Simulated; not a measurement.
## Lattice dynamics of SnCl2 monolayer (1T)

Wanted: vibrations and spectra of SnCl2 monolayer (1T); the cell is already relaxed. After the zone centre comes a 3×3×1 q mesh on a 9×9×1 k mesh.

Main program and level: unnamed code; DFT PBE, scalar-relativistic, plane waves, PAW.

### 1. Starting point

The cell holds 3 atoms: 1 Sn and 2 Cl. Cell: a = 4.297 Å, b = 4.297 Å, c = 29.200 Å, α = 90.0°, β = 90.0°, γ = 120.0°. Vacuum lies along c.

### 2. Zone-centre response

The cell comes from relaxations at this level that are not shown. The zone centre comes first: it holds the modes that light can see, as far as symmetry allows. The response to a homogeneous field gives the Born charges and the dielectric tensor, and its change with displacement the Raman tensors.

Contents of input.yaml:

```yaml
crystal:
  lattice:
    - [4.2967131704, 0.0, 0.0]
    - [-2.1483565852, 3.7210627583, 0.0]
    - [0.0, 0.0, 29.2]
  atoms:
    - { symbol: Sn, position: [0.0, 0.0, 0.3424657534] }
    - { symbol: Cl, position: [0.3333333333, 0.6666666667, 0.3934003927] }
    - { symbol: Cl, position: [0.6666666667, 0.3333333333, 0.2915311141] }
  periodic: [true, true, false]
kpoints:
  mp_grid: { grid: [9, 9, 1] }
hamiltonian:
  xc: pbe
scf:
  occupations: { method: fixed }
output:
  eigenvalues: true
phonons:
  method: dfpt
  dielectric: true
  raman: true
```

The run is started by

```console
$ dft run input.yaml --threads 8 --pin off --max-ram 14336MiB --backend cpu --events-out ev --progress --plain --runs-dir out
```

Numbers of over 12 decimals in the logs are rounded to 6 here.

What it wrote:

```text
Warning: phonons.dielectric: true without phonons.rigid_motions: the static dielectric tensor ε⁰ will be withheld (ε∞, Z* and the rows of modes are given); for a crystal or a slab, whose only rigid motions are the translations, set phonons.rigid_motions: translations
Warning: crystal.symmetry: narrowed to the stabiliser of the run's FFT grids — unitary ops 12 → 6. A phonons.method: dfpt run fills in the rows of the dynamical matrix that it does not solve by its symmetry operations, which is exact only for operations that map its FFT grids onto themselves: filled in by any other, the frequencies could depend on the order in which like atoms are typed, or, by more than the grids' own error, on where the crystal sits among the grids' points. Excluded: 6 operations. The run can therefore solve more perturbations, solve them on more k-points, or both, and cost more. [rest of the remark cut]
Engine: dft, aarch64-unknown-linux-gnu
Pseudopotentials: kind: paw
Pseudopotential: Sn, paw, valence charge 14, recommended cutoff 420 eV (normal), Sn.paw
Pseudopotential: Cl, paw, valence charge 7, recommended cutoff 420 eV (normal), Cl.paw
Functional definition: PBE
  parameter kappa = 0.804
  parameter beta = 0.066725
  exchange = pbe_x(kappa = kappa, mu = beta*pi^2/3)
  correlation = pbe_c(beta = beta)
Crystal: 3 atoms, lattice volume = 466.860 Å³
Basis set: ecut = 420 eV, 9067 PW (Γ), exchange–correlation on 60×60×400 points (8 copies of the dense FFT grid, shifted against one another)
Bands: 18, of which v1, the nominal top of the filled ones, is band 14 counted from 1 (13 counted from 0)
Symmetry: 12 space group operations
k-points: 25 of 81 (irreducible under 2 space group operations, time reversal used)
Non-local potential: Sn, projectors of the file, l = 0: 2, l = 1: 2, l = 2: 2, l = 3: 2
Non-local potential: Cl, projectors of the file, l = 0: 2, l = 1: 2, l = 2: 2
PAW form: soft (Blöchl's): semilocal exchange-correlation on the pseudo side does not see the compensation charge
PAW one-centre angular grid: Sn, 590 points (default); XC on 64 Gauss nodes
PAW one-centre angular grid: Cl, 110 points (default); XC on 64 Gauss nodes
Initial density: superposition of atomic densities (neutral atoms: chi_scale 0, normalization atom), corrected by the library's trained network
Initial wavefunctions: pseudopotential atomic-orbital guess
Functional: x = pbe(κ = 0.804, μ = 0.219515), c = pbe(β = 0.066725)
SCF iter   1: F=—  HF=-8186.150343 eV  |F-HF|=—  |Δ(HF+E_count)|=         —  Δρ=3.55e-4  dr2=2.03e-3  ethr=1.77e-3  ⟨swp⟩=6.1  Hψ=2278  notcnv=0  defer=42
preconditioner: auto → Resta (q_TF=auto, 1.707 Å⁻¹)  ε∞=1.5  [insulator: Δε(μ)=2.379 eV  Ē_g=10.042 eV  n_scr=32 (ndim 8)  ℏωp=7.3 eV  f_vac=0.779  ε∞_Penn≈1.5  vacuum switching on, ρ_ref=7.3e-3 e/Å³]
SCF iter   2: F=—  HF=-8186.149587 eV  |F-HF|=—  |Δ(HF+E_count)|=   7.56e-4  Δρ=2.37e-4  dr2=3.12e-4  ethr=7.25e-6  ⟨swp⟩=3.5  Hψ=1329  notcnv=0  defer=48
SCF iter   3: F=—  HF=-8186.149711 eV  |F-HF|=—  |Δ(HF+E_count)|=   1.23e-4  Δρ=7.07e-5  dr2=3.97e-5  ethr=1.12e-6  ⟨swp⟩=3.0  Hψ=916  notcnv=0  defer=49
SCF iter   4: F=—  HF=-8186.149742 eV  |F-HF|=—  |Δ(HF+E_count)|=   3.18e-5  Δρ=2.32e-5  dr2=3.95e-6  ethr=1.42e-7  ⟨swp⟩=3.3  Hψ=916  notcnv=0  defer=48
SCF iter   5: F=—  HF=-8186.149746 eV  |F-HF|=—  |Δ(HF+E_count)|=   3.84e-6  Δρ=9.57e-6  dr2=3.36e-7  ethr=1.41e-8  ⟨swp⟩=2.3  Hψ=686  notcnv=0  defer=48
SCF iter   6: F=—  HF=-8186.149573 eV  |F-HF|=—  |Δ(HF+E_count)|=   1.74e-4  Δρ=2.44e-6  dr2=2.51e-8  ethr=1.20e-9  ⟨swp⟩=2.8  Hψ=938  notcnv=0  defer=47
SCF iter   7: F=—  HF=-8186.149573 eV  |F-HF|=—  |Δ(HF+E_count)|=   1.51e-8  Δρ=4.57e-7  dr2=7.38e-10  ethr=8.96e-11  ⟨swp⟩=2.4  Hψ=698  notcnv=0  defer=47
SCF iter   8: F=-8186.149573 eV  HF=-8186.149573 eV  |F-HF|=2.73e-11  |Δ(HF+E_count)|=   1.83e-9  Δρ=1.20e-7  dr2=6.13e-11  ethr=1.00e-12  ⟨swp⟩=24.9  Hψ=4865  notcnv=0
SCF 1 converged in 8 iterations: F = -8186.149573 eV  dr2 = 6.13e-11
  greatest PAW one-centre occupation: 0.993 electrons in one spin orbital (limit 2), on the Sn atom at site 0 (counted from 0), in its partial waves of l = 2
NSCF: frozen V_eff on 2 k-points
DFPT response loops at Γ: preconditioner auto → none (the input reference at scf.mixing.eps_inf says where Resta's filter doesn't serve); β = 0.50; Broyden in place of MSR1
── the response to a field inside a basis, on 10×10×1 k-points: an SCF that follows is theirs, and a resumed run solves both again ──
Bands: 15, of which v1, the nominal top of the filled ones, is band 14 counted from 1 (13 counted from 0)
k-points: 30 of 100 (irreducible under 2 space group operations, time reversal used)
Initial density: handed on by an earlier stage of this run
Initial wavefunctions: pseudopotential atomic-orbital guess (no wavefunctions were taken with the density)
Eigensolver: Dense (30 Hₖ)
SCF iter   1: F=—  HF=-8186.146038 eV  |F-HF|=—  |Δ(HF+E_count)|=         —  Δρ=3.82e-5  dr2=1.37e-6  ethr=1.00e-1
preconditioner: auto → Resta (q_TF=auto, 1.707 Å⁻¹)  ε∞=1.7  [insulator: Δε(μ)=2.441 eV  Ē_g=8.516 eV  n_scr=32 (ndim 8)  ℏωp=7.3 eV  f_vac=0.782  ε∞_Penn≈1.7  vacuum switching on, ρ_ref=5.3e-3 e/Å³]
SCF iter   2: F=—  HF=-8186.146040 eV  |F-HF|=—  |Δ(HF+E_count)|=   1.63e-6  Δρ=1.91e-5  dr2=3.65e-7  ethr=4.90e-9
SCF iter   3: F=—  HF=-8186.146040 eV  |F-HF|=—  |Δ(HF+E_count)|=   6.57e-7  Δρ=2.85e-6  dr2=5.16e-8  ethr=1.30e-9
SCF iter   4: F=—  HF=-8186.146040 eV  |F-HF|=—  |Δ(HF+E_count)|=   9.82e-9  Δρ=4.00e-7  dr2=5.88e-10  ethr=1.84e-10
SCF iter   5: F=-8186.146040 eV  HF=-8186.146040 eV  |F-HF|=2.73e-11  |Δ(HF+E_count)|=  3.83e-10  Δρ=9.89e-8  dr2=3.42e-11  ethr=2.10e-12
SCF 1 converged in 5 iterations: F = -8186.146040 eV  dr2 = 3.42e-11
DFPT response loops at Γ: mixed as the last ones told, above
DFPT response loops at Γ: mixed as the last ones told, above
DFPT response loops at Γ: mixed as the last ones told, above
SCF converged after 8 iterations
Free energy (F): -8186.149573 eV
Harris-Foulkes:  -8186.149573 eV  (|F-HF|=2.73e-11)
Internal energy: -8186.149573 eV  (E = F + TS)
E sigma→0 (E₀):  -8186.149573 eV
Fermi energy:    -6.780966 eV
--- Per-component energies (eV) ---
  E_band       = -486.959314
  E_kinetic    = 504.383178
  E_local      = -28003.954187  (includes V_loc(G=0)·N_el)
  E_nonlocal   = 23.552682
  E_hartree    = 13833.705908
  E_xc         = -597.132551
  E_vxc        = -339.595091  (∫ρ·V_xc dr)
  E_paw        = -5448.549217  (= ΣΔE_a)
  E_vpaw       = -338.757784  (= ΣTr[D̂ρ^β])
  E_aug_tail   = 0.000182  (compensation charges beyond the density's cutoff)
  E_ewald      = 11501.844431
  E_smearing   = -0.000000  (= −TS)
  E_closure    = 0.000000  (closes the sum)
  Σ components = -8186.149573   (vs F -8186.149573, Δ=0.00e0)
--- Band table (eV; the first three rows and the last of 25) ---
  k-point 0: bands = [... 10 lower, -8.7161, -8.7161, -8.4429, -7.5672, -4.4053, -2.7212, -2.7212, -0.5108]
  k-point 1: bands = [... 10 lower, -8.7877, -8.6279, -8.4350, -7.3679, -4.1355, -2.8525, -2.6112, -0.3187]
  k-point 2: bands = [... 10 lower, -8.9765, -8.5848, -8.4376, -7.1192, -3.7019, -2.7835, -2.3562, 0.0205]
  k-point 24: bands = [... 10 lower, -9.1807, -8.6852, -8.4117, -6.9090, -2.8655, -2.6809, -1.9773, 0.7707]
--- Phonons (Γ-DFPT): 6 representative perturbations + reference, on 25 of 81 k-points (Σ response iterations 30) ---
  ASR residual: 4.349e-4 → 0.000e0 eV/Å²; symmetrization residual: 2.080e-5 eV/Å²
  The last average, over the group as it would stand without the narrowing to the FFT grids, took up to 7.723e-6 eV/Å² of the zone centre's force constants
  ASR residual per site (eV/Å²): 4.35e-4 4.19e-5 2.87e-5
  Γ frequencies (cm⁻¹): 0.00 0.00 0.00 35.22 35.22 137.49 137.49 164.67 194.90
  ε∞ (high-frequency dielectric tensor):
        1.734835     0.000000     0.000000
        0.000000     1.734835     0.000000
        0.000000    -0.000000     1.138664
  α∞ (the layer's polarisability for a field applied outside it; Å, Gaussian; ε∞ is over the cell's 29.200 Å):
        1.707508     0.000000     0.000000
        0.000000     1.707508     0.000000
        0.000000    -0.000000     0.322208
  ε⁰ (static dielectric tensor): not given — the deck does not say what the cell's rigid motions are, and on a molecule in a box or a wire the rigid rotations would enter the sum over the modes at Γ. For a crystal or a slab, whose only rigid motions are the translations, set phonons.rigid_motions: translations.
  Born effective charges Z* (e; rows j = field, columns β = displacement):
    site 0:
         4.15499    0.00000    0.00000
         0.00000    4.15499   -0.00000
         0.00000    0.00000    0.52319
    site 1:
        -2.07750    0.00000    0.00000
         0.00000   -2.07750    0.00000
         0.00000    0.00000   -0.26160
    site 2:
        -2.07750    0.00000    0.00000
         0.00000   -2.07750    0.00000
         0.00000    0.00000   -0.26160
  Z* charge neutrality: 1.620e-5 e pre-enforcement
  k-mesh period / interband length: 38.7 Å / 1.50 Å = 25.79 at k = (0.0000, 0.0000, 0.0000), direct gap 3.162 eV — 14 or more, which is no proof of convergence; an axis of the mesh has one division: compare the results on two meshes, or along an axis of vacuum in a longer cell
  Raman tensors (in the event stream and the table raman_tensors.tsv): an entry may err by 1.6e-2 Å², one of the second-order susceptibility by 1.8e-20 pm/V (basis, points and sum rule); their sum over the sites missed zero by 8.882e-16 Å² ahead of its enforcement
  optical modes at Γ without the LO–TO term, one row a degenerate level:
      ω (cm⁻¹)  modes    IR ((D/Å)²/amu)  static Raman (Å⁴/amu)  depolarisation
         35.22      2            17.9457                 0.0000               —
        137.49      2             0.0000                22.8254           0.750
        164.67      1             0.0000                 5.5893           0.012
        194.90      1             0.1423                 0.0000               —
```

Wall time 2.2 min (8 threads of Arm Neoverse V2, shared host); peak memory 3.2 GiB.

Reading the cycles: dr2 is the Hartree energy of the density residual (eV), the measure of convergence; HF is the Harris–Foulkes estimate of the energy, which meets the free energy F at convergence.

This step gave:

- gap on the k-mesh: 2.376 eV
- sum-rule residual before enforcement: 4.35e-4 eV/Å²
- miss of the charge sum rule: 1.62e-5 e
- point group: -3m
- area per atom: 5.329 Å²
- highest optical mode at the zone centre (no LO-TO term): 194.9 cm⁻¹
- lowest optical zone-centre mode: 35.22 cm⁻¹
- largest Born charge (third of the trace): 2.944 e

Without the LO-TO term. Patterns of degenerate modes are one choice out of their space. The modes at Γ (shares of kinetic energy by element, %):

```
mode  frequency (cm⁻¹)  symmetry  Sn %  Cl %
   1               0.0  acoustic    63    37
   2               0.0  acoustic    63    37
   3               0.0  acoustic    63    37
   4              35.2        Eu    37    63
   5              35.2        Eu    37    63
   6             137.5        Eg     0   100
   7             137.5        Eg     0   100
   8             164.7       A1g     0   100
   9             194.9       A2u    37    63
```

Displacements in mode 5 (35.2 cm⁻¹), the largest set to 1:
```
Sn1  0.00  0.60  0.00
Cl2  0.00 -1.00  0.00
Cl3  0.00 -1.00  0.00
```

Displacements in mode 8 (164.7 cm⁻¹), the largest set to 1:
```
Sn1  0.00  0.00  0.00
Cl2  0.00  0.00  1.00
Cl3  0.00  0.00 -1.00
```

High-frequency dielectric tensor, averaged over the cell of height 29.2 Å or as lengthened by the program, vacuum included. Tensor:

```
       x      y      z
x  1.735      0      0
y      0  1.735      0
z      0      0  1.139
```

Born charge (rows field, columns displacement) (e), principal values of the symmetric part by kind of site:

```
atom  atoms with these values    low  middle   high   mean
 Sn1                        1   0.52    4.16   4.16   2.94
 Cl2                        2  -2.08   -2.08  -0.26  -1.47
```

In full for Cl2:

```
-2.08  0.00  0.00
 0.00 -2.08  0.00
 0.00  0.00 -0.26
```

Transverse modes. Infrared lines, with heights relative to the strongest:

```
position (cm⁻¹)  label  relative intensity
             35     Eu                 100
            138     Eg                 0.0
            165    A1g                 0.0
            195    A2u                 0.8
```

Activity x (w_L - w)^4 (n + 1)/w, 532 nm, 300 K. Lines of the Raman spectrum (strongest = 100):

```
position (cm⁻¹)  label  relative intensity
             35     Eu                 0.0
            138     Eg                 100
            165    A1g                  18
            195    A2u                 0.0
```

Before it was imposed, the acoustic sum rule was missed by 4.3e-4 eV/Å² and the charge sum rule by 1.6e-5 e. Small misses are needed for a sound result but don't prove that mesh and cutoff are converged. The lowest optical mode is real, 35.2 cm⁻¹.

(Continued in part 2 of 2.)

[Logs are printed without paths, hosts, clocks, repeated set-up lines and the standing remarks that a program may print on its own settings, such as how far it seeks lower states.]

[Hosts, paths, dates, database ids (printed as entryN), source tags and the programs' standing remarks are cut or masked in the printed files.]
